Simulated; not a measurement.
# Photoemission of C(111) with F, part 3 of 4

Wanted: the XPS lines and the band structure of C(111) with F.

DFT, PBE, plane-wave PAW, scalar-relativistic; PAW set soft_1.

So far, gap on the k-mesh (eV): step 2 (relaxing the atoms) 2.46.

## Step 3: Layer-resolved bands, DOS and potential (continued)

Simulated valence spectra by photon energy, shown to 13 eV, since a deeper line would dwarf them at some energies; the 100 % can be that line's tail at the edge; this run's widths, added to any smearing of the DOS itself: Gaussian 0.1 eV, Lorentzian 0.05 eV plus 0.08 an eV of depth. Intensity against binding energy, zero at the valence-band maximum; values in % of the maximum within 13 eV:

```tsv
binding energy (eV)	21.2 eV	150 eV	250 eV	1486.7 eV	5950 eV
-1.0	1.52	1.45	1.54	2.43	2.27
-0.5	2.04	1.91	2.01	2.93	2.58
0.0	8.06	5.85	5.84	6.36	4.07
0.5	15.9	13.1	13.0	13.4	7.64
1.0	20.2	18.0	17.9	18.0	9.65
1.5	41.6	43.7	43.5	42.2	20.8
2.0	72.9	83.5	83.1	79.3	37.4
2.5	87.4	83.5	83.3	82.3	41.9
3.0	77.4	73.5	73.6	74.1	39.3
3.5	93.6	90.2	90.2	90.4	47.5
4.0	87.1	76.5	76.7	79.0	43.9
4.5	76.5	58.0	58.6	64.6	40.3
5.0	76.6	49.1	49.8	58.4	40.3
5.5	92.1	59.9	60.9	73.8	53.3
6.0	88.2	61.7	63.2	79.8	60.8
6.5	83.5	58.2	60.5	85.3	73.2
7.0	69.8	50.6	53.3	80.5	73.5
7.5	60.2	44.4	47.7	80.6	79.8
8.0	62.4	47.9	52.3	94.4	97.2
8.5	50.6	38.6	42.7	80.4	84.5
9.0	34.0	23.8	26.6	53.0	56.6
9.5	26.3	19.2	22.3	50.3	56.1
10.0	24.0	18.6	22.3	55.6	64.4
10.5	28.2	23.0	28.3	74.6	88.2
11.0	20.1	22.1	27.4	74.5	88.8
11.5	-	20.6	25.8	71.7	86.0
12.0	-	16.7	21.2	59.9	72.2
12.5	-	14.2	18.3	54.2	65.9
```

Maxima picked by a test of local sharpness, so broad peaks and shoulders can be missing; peaks within 0.45 eV of a curve's cut are left out. Valence peaks, by row, the first 40 of 58 rows:

```tsv
photon energy (eV)	binding energy (eV)	height (% of the maximum within 13 eV)	main shell	its share (%)
21.2	10.41	28.62	C 2p	80.38
21.2	8.013	62.46	C 2p	72.57
21.2	6.563	83.68	C 2p	73.54
21.2	6.013	88.31	C 2p	71.79
21.2	5.513	92.7	C 2p	74.37
21.2	4.813	77.58	C 2p	73.33
21.2	3.713	100	C 2p	54.64
21.2	2.463	89.24	C 2p	56.85
21.2	1.263	45.36	C 2p	58.63
21.2	0.6632	27.56	C 2p	65.81
21.2	0.2132	13.79	C 2p	72.54
150	24.46	37.33	F 2s	89.31
150	14.86	16.98	C 2s	65.67
150	10.51	23.1	C 2s	36.74
150	8.063	48.26	F 2p	60.1
150	6.613	58.71	F 2p	66.15
150	6.013	61.89	F 2p	69.85
150	3.713	100	F 2p	85.97
150	2.463	85.03	F 2p	85.07
150	2.063	84.96	F 2p	89.67
150	1.263	42.99	F 2p	84.63
150	0.7132	22.96	F 2p	80.2
150	0.2132	9.85	F 2p	74.48
250	24.46	61.36	F 2s	92.39
250	14.86	23.53	C 2s	70.58
250	10.51	28.37	C 2s	44.58
250	8.113	52.81	F 2p	54.48
250	6.613	61.24	F 2p	63.09
250	6.013	63.34	F 2p	67.91
250	3.713	100	F 2p	85.54
250	2.463	84.88	F 2p	84.79
250	2.063	84.53	F 2p	89.66
250	1.263	42.64	F 2p	84.89
250	0.7132	22.69	F 2p	80.74
250	0.2132	9.737	F 2p	74.97
1487	24.46	285.3	F 2s	96.38
1487	14.91	79.14	C 2s	76.47
1487	11.16	75.19	C 2s	63.47
1487	10.56	74.94	C 2s	61.61
1487	8.113	96.4	F 2s	36.5
```

From the valence-band maximum. Planar mean, electrostatic potential against z:

z (Å), planar mean, electrostatic potential (eV) and a bar from the least value:
```
      0.0        5.7 ############################
      0.5        4.6 ##########################
      1.0        3.5 #########################
      1.5        3.3 #########################
      2.0        3.3 #########################
      2.5        3.3 #########################
      3.0        3.3 #########################
      3.5        3.3 #########################
      4.0        3.3 #########################
      4.5        3.3 #########################
      5.0        3.2 #########################
      5.5        3.2 #########################
      6.0        3.0 #########################
      6.5        2.0 #######################
      7.0       -1.3 ####################
      7.5       -2.1 ###################
      8.0      -14.1 ######
      8.5      -18.6 #
      9.0       -7.9 #############
      9.5       -2.0 ###################
     10.0      -13.0 #######
     10.5      -19.3 
     11.0       -9.5 ###########
     11.5       -1.6 ###################
     12.0      -11.4 #########
     12.5      -19.4 
     13.0      -11.0 #########
     13.5       -1.3 ####################
     14.0       -5.0 ################
     14.5        0.3 ######################
     15.0        7.3 #############################
     15.5        7.8 ##############################
     16.0        7.9 ##############################
     16.5        7.9 ##############################
     17.0        7.9 ##############################
     17.5        7.9 ##############################
     18.0        7.9 ##############################
     18.5        7.9 ##############################
     19.0        7.9 ##############################
     19.5        7.9 ##############################
     20.0        7.9 ##############################
     20.5        6.8 #############################
```

Shapes are the site's partial DOS without matrix elements, which overweights lines from ligand s bands. Intensity against emission energy less the core level's binding energy, zero at the valence-band maximum; read off at these points; 7 of 8 lines; values in % of the unpolarised maximum:

```tsv
emission energy less the core level's binding energy (eV)	F K	F K, E along x	F K, E along y	F K, E along z	C K	C K, E along x	C K, E along y
-27.0	0.464	0.129	0.129	1.13	1.02	0.589	0.589
-26.0	0.886	0.172	0.172	2.31	1.87	0.877	0.877
-25.0	1.62	0.238	0.238	4.38	3.37	1.38	1.38
-24.0	1.61	0.236	0.236	4.36	3.38	1.48	1.48
-23.0	0.888	0.198	0.198	2.27	2.19	1.33	1.33
-22.0	0.547	0.194	0.194	1.25	2.01	1.61	1.61
-21.0	0.452	0.209	0.209	0.939	2.90	2.61	2.61
-20.0	0.458	0.235	0.235	0.905	4.91	4.76	4.76
-19.0	0.537	0.272	0.272	1.07	7.71	7.59	7.59
-18.0	0.682	0.326	0.326	1.39	10.7	10.9	10.9
-17.0	0.931	0.408	0.408	1.98	13.6	14.1	14.1
-16.0	1.33	0.540	0.540	2.91	17.0	17.9	17.9
-15.0	1.73	0.738	0.738	3.73	19.2	20.8	20.8
-14.0	2.19	0.965	0.965	4.65	19.3	21.5	21.5
-13.0	2.99	1.37	1.37	6.24	22.2	25.6	25.6
-12.0	5.00	2.18	2.18	10.6	31.6	35.0	35.0
-11.0	8.11	3.28	3.28	17.7	41.1	39.9	39.9
-10.0	10.3	4.85	4.85	21.1	36.0	35.9	35.9
-9.0	19.5	8.57	8.57	41.4	44.0	45.7	45.7
-8.0	38.3	14.4	14.4	86.1	67.8	64.5	64.5
-7.0	47.5	26.1	26.1	90.3	80.3	76.7	76.7
-6.5	54.6	35.0	35.0	93.9	92.3	88.9	88.9
-6.0	58.2	43.2	43.2	88.3	97.9	93.3	93.3
-5.0	55.6	62.7	62.7	41.5	93.2	98.0	98.0
-4.0	88.9	127	127	13.6	85.8	89.6	89.6
-3.5	99.8	143	143	13.3	83.7	83.6	83.6
-3.0	93.1	133	133	14.1	74.6	69.8	69.8
-2.0	90.5	131	131	10.1	54.4	57.6	57.6
-1.0	34.5	50.4	50.4	2.90	26.1	35.1	35.1
0.0	8.72	12.4	12.4	1.41	8.86	11.9	11.9
1.0	2.47	3.21	3.21	0.979	1.94	2.09	2.09
```

Sums over each group's atoms; left-over states aren't shared out by site. Site centres, by row:

```tsv
group	element	shell	occupied states	centre of occupied part (eV)	centre up to the window's top (eV)
adsorbate	F	2s	7.401	-22.07	-21.15
adsorbate	F	2p	21.48	-4.873	-4.389
layer 1	C	2s	3.68	-14.55	-11.53
layer 1	C	2p	10.99	-9.008	-5.736
layer 2	C	2s	3.797	-13.28	-11.28
layer 2	C	2p	12.29	-7.212	-5.864
layer 3	C	2s	3.764	-13.61	-10.2
layer 3	C	2p	12.18	-7.498	-5.484
middle	C	2s	3.759	-13.6	-10.44
middle	C	2p	12.19	-7.483	-5.526
other layers	C	2s	7.64	-13.5	-9.822
other layers	C	2p	24.73	-7.187	-5.237
other layers	H	1s	3.408	-7.596	-2.723
```

Window up to 7.7 eV. Shell moments, by row:

```tsv
element	shell	occupied states an atom	centre of occupied part (eV)	rms width of occupied part (eV)	centre up to the window's top (eV)	rms width up to the window's top (eV)
F	2s	1.85	-22.07	5.477	-21.15	7.376
F	2p	5.371	-4.873	3.301	-4.389	3.963
C	2s	0.9434	-13.67	4.683	-10.49	8.456
C	2p	3.016	-7.57	4.659	-5.509	6.572
H	1s	0.852	-7.596	4.016	-2.723	7.073
```

Recipe: projected DOS times atomic cross section and asymmetry factor (unpolarised light, 45° from the beam), occupied states only, Fermi edge at 300 K, a Lorentzian width of 0.05 eV growing by 0.08 eV per eV of binding energy, and a resolution of 0.1 eV. Each atom is damped by exp[−depth/(λ cos θ)], θ = 0° from the normal, λ from the universal curve. Curves are cut 10 eV under the photon energy, above any shell that the free atom's threshold puts out of reach, or at the lower edge of the window: 11.2 eV at 21.2 eV, 27.2 eV at 150 eV, 27.2 eV at 250 eV, 27.2 eV at 1486.7 eV and 27.2 eV at 5950 eV. Matrix elements of the solid and inelastic losses aren't modelled, nor non-dipole terms, which matter above 3 keV.

Share of each shell in the spectrum's area (%), by photon energy:

```tsv
shell	21.2 eV	150 eV	250 eV	1486.7 eV	5950 eV
F 2s	0.0	16.9	24.4	49.7	62.3
F 2p	29.6	52.1	44.0	16.8	5.8
C 2s	1.5	15.4	19.4	29.6	30.8
C 2p	67.3	15.5	12.1	3.8	1.0
H 1s	1.6	0.1	0.1	0.0	0.0
```

Cross sections used, in Mb an electron:

```tsv
shell	21.2 eV	150 eV	250 eV	1486.7 eV	5950 eV
F 2s	-	0.17	0.074	0.0014	3.0e-5
F 2p	2.0	0.16	0.039	1.3e-4	6.9e-7
C 2s	0.58	0.084	0.028	3.1e-4	5.1e-6
C 2p	2.7	0.024	0.0047	9.8e-6	4.0e-8
H 1s	1.9	0.0055	0.0011	3.0e-6	2.7e-8
```

Regions along c: top from 11.8 to 18.1 Å, middle from 9.2 to 11.8 Å, bottom from 3.0 to 9.2 Å.

States with weight above 0.08 nearest the zero at K of the zone, within the window kept, -6.7 to 6.4 eV (levels that the program groups as degenerate share a row):

```tsv
E (eV)	weight, total	weight, top	weight, middle	weight, bottom
-6.56	1.00	0.80	0.08	0.12
-5.95	1.00	0.43	0.46	0.10
-5.54	1.00	0.13	0.48	0.39
-5.30	1.00	0.08	0.14	0.78
-3.72	1.00	0.90	0.07	0.03
-3.13	1.00	0.83	0.16	0.01
```

States with weight above 0.08 nearest the zero at Γ of the zone, within the window kept, -6.7 to 6.4 eV (levels that the program groups as degenerate share a row):

```tsv
E (eV)	weight, total	weight, top	weight, middle	weight, bottom
-5.87	1.00	0.45	0.24	0.31
-3.48	2.00	1.91	0.09	0.00
-2.39	1.00	0.24	0.39	0.37
-2.19	2.00	0.18	1.20	0.62
-1.00	2.00	0.55	0.35	1.10
0.00	2.00	1.25	0.52	0.23
2.46	1.00	0.02	0.04	0.87
4.28	1.00	0.06	0.05	0.35
5.24	1.00	0.54	0.22	0.12
```

States with weight above 0.08 nearest the zero at M of the zone, within the window kept, -6.7 to 6.4 eV (levels that the program groups as degenerate share a row):

```tsv
E (eV)	weight, total	weight, top	weight, middle	weight, bottom
-6.18	1.00	0.48	0.12	0.39
-6.01	1.00	0.52	0.39	0.09
-5.09	1.00	0.39	0.21	0.40
-4.60	1.00	0.53	0.18	0.30
-3.66	1.00	0.13	0.39	0.48
-3.41	1.00	0.44	0.36	0.20
-1.89	1.00	0.91	0.08	0.01
5.14	1.00	0.30	0.54	0.15
5.68	1.00	0.15	0.32	0.52
6.29	1.00	0.42	0.13	0.45
```

The largest force component on a free atom is 0.012 eV/Å, so the atoms are at rest for these settings too.

## Step 4: Z+1 stand-in on atom 9

System of this step: H4C23NF4. The cell holds 32 atoms: 4 F, 23 C, 1 N and 4 H. Its edges and angles: a = 5.044 Å, b = 5.044 Å, c = 21.024 Å, α = 90.0°, β = 90.0°, γ = 60.0°. It derives from C. Regions: ad, 4 atoms (4 F); L1, 4 atoms (4 C); L2, 4 atoms (1 N and 3 C); L3, 4 atoms (4 C); mid, 4 atoms (4 C); rest, 12 atoms (8 C and 4 H). Vacuum lies along c.

An atom with a screened core hole acts much like the next element, so total energies with that element on different sites give core-level shifts.

input.yaml

```yaml
crystal:
  lattice:
    - [5.044499777, 0.0, 0.0]
    - [2.5222498885, 4.3686649563, 0.0]
    - [0.0, 0.0, 21.0236689229]
  atoms:
    - { symbol: F, position: [0.0, 0.0, 0.6713244789] }
    - { symbol: F, position: [0.5, 0.0, 0.6713244789] }
    - { symbol: F, position: [0.0, 0.5, 0.6713244789] }
    - { symbol: F, position: [0.5, 0.5, 0.6713244789] }
    - { symbol: C, position: [0.0, 0.0, 0.6061365094] }
    - { symbol: C, position: [0.5, 0.0, 0.6061365094] }
    - { symbol: C, position: [0.0, 0.5, 0.6061365094] }
    - { symbol: C, position: [0.5, 0.5, 0.6061365094] }
    - { symbol: "N", position: [0.8333333333, 0.3333333333, 0.5820841792] }
    - { symbol: C, position: [0.3333333333, 0.3333333333, 0.5820841792] }
    - { symbol: C, position: [0.8333333333, 0.8333333333, 0.5820841792] }
    - { symbol: C, position: [0.3333333333, 0.8333333333, 0.5820841792] }
    - { symbol: C, position: [0.8333333333, 0.3333333333, 0.5082752645] }
    - { symbol: C, position: [0.3333333333, 0.3333333333, 0.5082752645] }
    - { symbol: C, position: [0.8333333333, 0.8333333333, 0.5082752645] }
    - { symbol: C, position: [0.3333333333, 0.8333333333, 0.5082752645] }
    - { symbol: C, position: [0.1666666667, 0.1666666667, 0.4837692134] }
    - { symbol: C, position: [0.6666666667, 0.1666666667, 0.4837692134] }
    - { symbol: C, position: [0.1666666667, 0.6666666667, 0.4837692134] }
    - { symbol: C, position: [0.6666666667, 0.6666666667, 0.4837692134] }
    - { symbol: C, position: [0.1666666667, 0.1666666667, 0.410244859] }
    - { symbol: C, position: [0.6666666667, 0.1666666667, 0.410244859] }
    - { symbol: C, position: [0.1666666667, 0.6666666667, 0.410244859] }
    - { symbol: C, position: [0.6666666667, 0.6666666667, 0.410244859] }
    - { symbol: C, position: [0.0, 0.0, 0.385755694] }
    - { symbol: C, position: [0.5, 0.0, 0.385755694] }
    - { symbol: C, position: [0.0, 0.5, 0.385755694] }
    - { symbol: C, position: [0.5, 0.5, 0.385755694] }
    - { symbol: H, position: [0.0, 0.0, 0.332958059] }
    - { symbol: H, position: [0.5, 0.0, 0.332958059] }
    - { symbol: H, position: [0.0, 0.5, 0.332958059] }
    - { symbol: H, position: [0.5, 0.5, 0.332958059] }
kpoints:
  mp_grid: { grid: [6, 6, 1] }
scf:
  occupations: { method: fermi_dirac, width: 0.02 }
  n_extra_bands: 25
hamiltonian:
  xc: pbe
  pseudopotentials: { kind: paw, paw: { folder: soft_1 } }
output:
  forces: true
  write_potential: true
  volumetric_format: []
efield:
  axis: 3
  dipole_correction: true
```

Launch:

```sh
> dft run input.yaml --threads 4 --pin off --max-ram 11264MiB --backend cpu --events-out ev --progress --plain --runs-dir out
```

Numbers of over 12 decimals in the logs are rounded to 6 here.

The log of the run:

```text
[...]
Crystal: 32 atoms, lattice volume = 463.314 Å³
Basis set: ecut = 420 eV, 9137 PW (Γ), exchange–correlation on 72×72×288 points (8 copies of the dense FFT grid, shifted against one another)
Bands: 90, of which v1, the nominal top of the filled ones, is band 65 counted from 1 (64 counted from 0)
Symmetry: 6 space group operations
[...]
k-points: 7 of 36 (time reversal used)
[...]
SCF iter   1: F=—  HF=-9452.326994 eV  |F-HF|=—  |Δ(HF+E_count)|=         —  Δρ=9.02e-2  dr2=3.13e1  ethr=3.10e-3  p=0.000 e·Å  D=7.56e-7 V/Å  ΔV_dip=-0.00 eV  dr2_dipole=7.49e-3  V_vac-E_F(+/−)=3.95/3.95 eV  ⟨swp⟩=8.1  Hψ=3579  notcnv=0  defer=47
[...]
SCF iter  16: F=-9442.433210 eV  HF=-9442.433210 eV  |F-HF|=7.62e-9  |Δ(HF+E_count)|=   1.21e-8  Δρ=6.16e-7  dr2=4.52e-9  ethr=7.75e-11  p=-0.072 e·Å  D=-2.82e-2 V/Å  ΔV_dip=0.59 eV  dr2_dipole=1.55e-9  V_vac-E_F(+/−)=2.95/2.35 eV  ⟨swp⟩=14.4  Hψ=4873  notcnv=0
WARN: efield: at this solve's end the planar-averaged density reaches 9.80e-5 e/Å³ inside the ramp window [0.9046, 0.0997] (bound 1e-5 e/Å³), and -1.55e-5 e/Å³ on another of its planes; the window's nearer edge stands 4.90 Å from this solve's nearest atom along the axis. Its work functions, free energy, forces, stress, dipole, levels and responses can be off, and this figure does not tell by how much. A short vacuum, a low `basis.ecutwfc` or `basis.ecutrho_ratio` and negative occupations (`scf.occupations.method`) can put density there. See the manual's quickstart, § The vacuum guard
SCF 1 converged in 16 iterations: F = -9442.433210 eV  dr2 = 4.52e-9
[...]
WARN: The output density's exchange-correlation potential varies sharply where the density is thin. Do not read a vacuum level from v_tot or v_xc, or from such a field of the output density. On a cell that repeats whose density bears no net charge and no dipole along the vacuum's axis use v_es (v_loc + v_h of the components); under efield.dipole_correction with no amplitude use v_es + v_field, which holds any externa [...]
SCF converged after 16 iterations
Free energy (F): -9442.433210 eV
[...]
Internal energy: -9442.427009 eV  (E = F + TS)
E sigma→0 (E₀):  -9442.430109 eV
Entropy (-TS):   -0.006201 eV (-0.194 meV/atom)
Fermi energy:    4.355467 eV
Dipole field:    D = -0.028186 V/Å  (p = -0.072168 e·Å, saw-weighted, corrected)
Work function:   Φ+ = 2.9479 eV   Φ− = 2.3535 eV (in doubt: plateau slope 1.2e-2 eV/Å)
[...]
Vacuum region:   at the solve's end the planar-averaged density reaches 9.80e-5 e/Å³ inside the ramp window [0.9046, 0.0997] (bound 1e-5 e/Å³), and -1.55e-5 e/Å³ on another of its planes
[...]
--- Forces (eV/Å), atoms counted from 1 ---
  atom   1  F     -0.00000000     0.62452368    -0.35906565
  atom   2  F      0.00000000    -0.00000000     0.43211709
  atom   3  F     -0.54085338    -0.31226184    -0.35906565
  atom   4  F      0.54085338    -0.31226184    -0.35906565
  atom   5  C     -0.00000000    -2.59706337     0.10994004
  atom   6  C     -0.00000000    -0.00000000    -0.63934536
  atom   7  C      2.24912285     1.29853168     0.10994004
  atom   8  C     -2.24912285     1.29853168     0.10994004
  atom   9  N      0.00000000    -0.00000000     0.77159471
  atom  10  C      0.00000000    -0.14709290     0.04383616
  atom  11  C     -0.12738618     0.07354645     0.04383616
  atom  12  C      0.12738618     0.07354645     0.04383616
  atom  13  C     -0.00000000    -0.00000000    -1.10534905
  atom  14  C     -0.00000000     0.00975533    -0.10599601
  atom  15  C      0.00844837    -0.00487767    -0.10599601
  atom  16  C     -0.00844837    -0.00487767    -0.10599601
  atom  17  C      0.05057418    -0.02919902     0.59359261
  atom  18  C     -0.05057418    -0.02919902     0.59359261
  atom  19  C      0.00000000     0.00000000     0.15682716
  atom  20  C      0.00000000     0.05839803     0.59359261
  atom  21  C     -0.17556089     0.10136013    -1.01119782
  atom  22  C      0.17556089     0.10136013    -1.01119782
  atom  23  C     -0.00000000    -0.00000000    -0.93879183
  atom  24  C     -0.00000000    -0.20272025    -1.01119782
  atom  25  C      0.00000000    -0.04775189     0.74344524
  atom  26  C      0.00000000     0.00000000     0.97335063
  atom  27  C      0.04135435     0.02387595     0.74344524
  atom  28  C     -0.04135435     0.02387595     0.74344524
  atom  29  H      0.00000000     0.00802930     0.08116478
  atom  30  H      0.00000000    -0.00000000     0.06259796
  atom  31  H     -0.00695358    -0.00401465     0.08116478
  atom  32  H      0.00695358    -0.00401465     0.08116478
  max |Σ_I F_I| component: 1.59e-4 eV/Å
--- Band table (eV; the first three rows and the last of 7) ---
  k-point 0: bands = [... 61 lower, -1.0301, 0.0635, 0.0635, 3.6339, 4.1006, 4.9309, 4.9309, 5.0093, ... 21 higher]
  k-point 1: bands = [... 61 lower, -1.2572, -0.6468, -0.1980, 4.0188, 4.3217, 5.0181, 5.2153, 5.5507, ... 21 higher]
  k-point 2: bands = [... 61 lower, -1.9447, -1.7010, -0.8295, 4.3253, 4.8073, 5.0261, 5.6991, 6.1289, ... 21 higher]
  k-point 6: bands = [... 61 lower, -2.1160, -1.9844, -1.8523, 5.5936, 5.8586, 5.9249, 6.2034, 6.2168, ... 21 higher]
```

Wall time 40 s (4 threads of AMD EPYC (Zen 3), shared host); peak memory 1.2 GiB; 2.2 min of CPU time.

This run has no spin polarisation although its electron count is odd.

This step gave:

* free energy: -9442.4332 eV
* energy at zero smearing: -9442.4301 eV
* smearing term TS: 0.006201 eV
* Fermi energy: 4.355 eV
* symmetry operations: 6

(Part 3 of 4 ends here.)

[Logs are printed without paths, hosts, clocks, repeated set-up lines and the standing remarks that a program may print on its own settings, such as how far it seeks lower states.]

[Hosts, paths, dates, database ids (printed as entryN), source tags and the programs' standing remarks are cut or masked in the printed files.]

[Maps of the electrostatic potential energy from the program leave out the sawtooth potential of an applied field or a dipole correction, so their vacuum need not be flat; work functions include it.]
